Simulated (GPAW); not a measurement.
## 3d dopants in MgO: moments across the series

One cation of MgO is replaced by one 3d element after another. What moment does each carry?

Calculated with GPAW 26.7.0; PBE; plane waves with GPAW's PAW setups, scalar-relativistic.

## Step 1: Set-up

Symmetry: P4/mmm, No. 123, tetragonal system. The conventional cell has a = 8.424 Å, b = 8.424 Å, c = 4.212 Å, α = 90.00°, β = 90.00°, γ = 90.00°. Nearest to Ti lie 6 O at 2.11 Å. O has 5 Mg at 2.11 Å and 1 Ti at 2.11 Å nearest. Nearest to Mg lie 6 O at 2.11 Å. O has 6 Mg at 2.11 Å nearest. Nearest to O lie 4 Mg at 2.11 Å and 2 Ti at 2.11 Å. Nearest to Mg lie 6 O at 2.11 Å. Model cell: substitutional dopants on the host's lattice, its constants typed without a cited source, atoms not relaxed. Farther neighbours and most contacts between anions are not listed.

This is the first member shown.

## Step 2: The first member

This run shows input and output; the others differ as the table says.

File order1.py:

```python
import json
import numpy as np
from ase import Atoms
from ase.parallel import paropen, parprint
from gpaw import GPAW

atoms = Atoms(['Ti', 'O', 'Mg', 'O', 'Mg', 'O', 'Mg', 'O', 'Mg', 'O', 'Mg', 'O', 'Mg', 'O', 'Mg', 'O', 'Mg', 'O', 'Mg', 'O', 'Mg', 'O', 'Mg', 'O', 'Mg', 'O', 'Mg', 'O', 'Mg', 'O', 'Mg', 'O'],
    cell=[[8.424, 0.0, 0.0],
         [0.0, 8.424, 0.0],
         [0.0, 0.0, 4.212]],
    scaled_positions=[[0.0, 0.0, 0.0],
         [0.25, 0.0, 0.0],
         [0.0, 0.25, 0.5],
         [0.25, 0.25, 0.5],
         [0.25, 0.0, 0.5],
         [0.0, 0.0, 0.5],
         [0.25, 0.25, 0.0],
         [0.0, 0.25, 0.0],
         [0.0, 0.5, 0.0],
         [0.25, 0.5, 0.0],
         [0.0, 0.75, 0.5],
         [0.25, 0.75, 0.5],
         [0.25, 0.5, 0.5],
         [0.0, 0.5, 0.5],
         [0.25, 0.75, 0.0],
         [0.0, 0.75, 0.0],
         [0.5, 0.0, 0.0],
         [0.75, 0.0, 0.0],
         [0.5, 0.25, 0.5],
         [0.75, 0.25, 0.5],
         [0.75, 0.0, 0.5],
         [0.5, 0.0, 0.5],
         [0.75, 0.25, 0.0],
         [0.5, 0.25, 0.0],
         [0.5, 0.5, 0.0],
         [0.75, 0.5, 0.0],
         [0.5, 0.75, 0.5],
         [0.75, 0.75, 0.5],
         [0.75, 0.5, 0.5],
         [0.5, 0.5, 0.5],
         [0.75, 0.75, 0.0],
         [0.5, 0.75, 0.0]],
    pbc=True,
    magmoms=[1.0, 0.0, 0.0, 0.0, 0.0, 0.0, 0.0, 0.0, 0.0, 0.0, 0.0, 0.0, 0.0, 0.0, 0.0, 0.0, 0.0, 0.0, 0.0, 0.0, 0.0, 0.0, 0.0, 0.0, 0.0, 0.0, 0.0, 0.0, 0.0, 0.0, 0.0, 0.0])
atoms.calc = GPAW(mode={'name': 'pw', 'ecut': 600},
    xc='PBE',
    kpts={'size': (3, 3, 6), 'gamma': True},
    occupations={'name': 'fermi-dirac', 'width': 0.05},
    convergence={'density': 1e-05, 'energy': 1e-05},
    maxiter=200,
    mixer={'name': 'pulay', 'beta': 0.05, 'nmaxold': 6, 'weight': 50},
    symmetry={'tolerance': 1e-4},
    txt='order1.txt')
e = atoms.get_potential_energy(force_consistent=True)
res = {'free_energy': e, 'energy_sigma0': atoms.get_potential_energy(), 'fermi_energy': atoms.calc.get_fermi_level()}
res['moments'] = atoms.get_magnetic_moments().tolist()
res['total'] = atoms.get_magnetic_moment()
parprint('site moments (muB):', np.round(res['moments'], 3))
parprint(f"total moment: {res['total']:.3f} muB")
parprint(f'free energy: {e:.6f} eV')
atoms.calc.write('order1.gpw')
with paropen('results.json', 'w') as f:
    json.dump(res, f)
```

The run is started by

```bash
> OMP_NUM_THREADS=1 mpirun -n 4 gpaw python order1.py > order1.log
```

Numbers of over 12 decimals in the logs are rounded to 6 here.

The program printed:

```text
site moments (muB): [ 1.313e+00  1.100e-02  2.000e-03  0.000e+00  2.000e-03 -1.900e-02
  1.000e-03  1.100e-02  0.000e+00  1.000e-03  2.000e-03  0.000e+00
  0.000e+00  1.000e-03  1.000e-03  1.100e-02  0.000e+00  1.100e-02
  0.000e+00  0.000e+00  2.000e-03  1.000e-03  1.000e-03  1.000e-03
  0.000e+00  1.000e-03  0.000e+00  0.000e+00  0.000e+00  0.000e+00
  1.000e-03  1.000e-03]
total moment: 1.962 muB
free energy: -196.764474 eV

--- order1.txt ---
Input parameters:
  mode=PW(ecut=600),
  convergence={'density': 1e-05, 'energy': 1e-05},
  kpts=MonkhorstPack(size=(3, 3, 6), gamma=True),
  maxiter=200,
  mixer=Pulay(name='pulay', nmaxold=6, beta=0.05, weight=50, sigma=0.015, g_ss=None),
  occupations=Occupations(name='fermi-dirac', width=0.05),
  symmetry=Symmetry(tolerance=0.0001),
  xc=XC(name='PBE')

Diagonalizing LCAO Hamiltonian
Converting LCAO to pw mode
      .--------------------.
     /|                    |
    / |                    |
   /  |                    |
  /  Mg   O    Mg   O      |
 *  O .--Mg---O----Mg------.
 |Mg O O  Mg MgO  O Mg    /
 O  MgMg O O  Mg MgO     /
 | /                    /
 |/    Mg    O    Mg   /
 Ti---O----Mg----O----*

Atoms  # Å, Bohr magnetons
|    | symbol |        x |        y |        z |    initial magnetic moments |
|----|--------|----------|----------|----------|-----------------------------|
|  0 |     Ti | 0.000000 | 0.000000 | 0.000000 | ( 0.0000,  0.0000,  1.0000) |
|  1 |      O | 2.106000 | 0.000000 | 0.000000 | ( 0.0000,  0.0000,  0.0000) |
|  2 |     Mg | 0.000000 | 2.106000 | 2.106000 | ( 0.0000,  0.0000,  0.0000) |
[...]
Zero:              1.652433
  External:          0.000000
  Xc:             -233.399329
  Entropy:          -0.018272
  Spinorbit:         0.000000
  ----------------------------
  Free energy:    -196.764474
  Extrapolated:   -196.755337

dipole moment: (-157.152551, -157.152551, -149.965215)  # |e|*Ang

Total magnetic moment: (0.000000, 0.000000, 1.962425)

Local magnetic moments
|        x |        y |         z |
|----------|----------|-----------|
| 0.000000 | 0.000000 |  1.313288 |  # Ti   0
| 0.000000 | 0.000000 |  0.011445 |  # O    1
| 0.000000 | 0.000000 |  0.001830 |  # Mg   2
| 0.000000 | 0.000000 |  0.000308 |  # O    3
| 0.000000 | 0.000000 |  0.001830 |  # Mg   4
[...]
| 0.000000 | 0.000000 |  0.000046 |  # Mg  28
| 0.000000 | 0.000000 |  0.000089 |  # O   29
| 0.000000 | 0.000000 |  0.001199 |  # Mg  30
| 0.000000 | 0.000000 |  0.000812 |  # O   31

Fermi level: 10.229
Eigenvalues  # (at kpt = [0.000, 0.000, 0.000])
| band index |      eig [eV] | occ [0-1] |      eig [eV] | occ [0-1] |
|------------|---------------|-----------|---------------|-----------|
|          0 |       -67.369 |     1.000 |       -67.369 |     1.000 |
|        ... |               |           |               |           |
|        123 |         4.452 |     1.000 |         4.459 |     1.000 |
|        124 |         4.452 |     1.000 |         4.459 |     1.000 |
|        125 |         5.051 |     1.000 |         5.058 |     1.000 |
|        126 |         5.061 |     1.000 |         5.068 |     1.000 |
[...]
|        135 |        13.160 |     0.000 |        13.194 |     0.000 |
|        136 |        13.394 |     0.000 |        13.517 |     0.000 |
|        137 |        14.038 |     0.000 |        14.364 |     0.000 |
|        ... |               |           |               |           |
|        159 |        18.170 |     0.000 |        18.217 |     0.000 |

No gap
No difference between direct/indirect transitions

[key lines of the parts left out:]
Converged in 30 steps
```

Wall time 10 min (4 MPI ranks of Arm Neoverse V2, shared host); peak memory 2.4 GiB; 41 min of CPU time.

After 30 cycles the largest moment stands at 1.31 μB.

## Step 3: The series

All use a 3×3×6 mesh. Each dopant starts with a moment; a run without spin polarisation gives the energy that the moment gains.

| dopant | moment in its sphere (μB) | net moment (μB a cell) | largest moment elsewhere (μB) | gain by spin polarisation (meV) |
| --- | --- | --- | --- | --- |
| Ti | +1.31 | 1.96 | -0.02 | 443 |
| V | +2.44 | 3.00 | +0.02 | 1241 |
| Cr | +3.37 | 3.99 | +0.03 | 1160 |
| Mn | +4.30 | 5.00 | +0.08 | 1278 |
| Fe | +3.44 | 4.00 | +0.09 | 585 |
| Co | +2.51 | 2.99 | +0.10 | 385 |
| Cu | +0.60 | 0.97 | +0.08 | 78 |

## Step 4: Outcome

* largest net moment: 5.00 μB (Mn)
* within 0.02 of a whole number of μB: V 3.00, Cr 3.99, Mn 5.00, Fe 4.00, Co 2.99
* no settled moment: none

In words: The net moment is largest for Mn, 5.00 μB; every dopant keeps a moment. V, Cr, Mn, Fe and Co give a whole number of μB, as a fixed count of unpaired electrons does. Each dopant had one start, so another spin state can lie lower; in so small a cell the dopant levels widen into bands, and with the smearing this can quench a moment. The atoms were not relaxed, which can shift moments and couplings. Trends hold for the rows shown; the series may have further members. Spin–orbit coupling is left out.

[Logs and program files are shortened in this print: banners, set-up blocks, solver, clock and traceback lines can be left out without a mark of their own.]

[Logs are printed without paths, hosts, clocks, repeated set-up lines and the standing remarks that a program may print on its own settings, such as how far it seeks lower states.]

[Hosts, paths, dates, database ids (printed as entryN), source tags and the programs' standing remarks are cut or masked in the printed files.]

[Where a cell is said to come from a database of computed structures, the database is the Materials Project.]
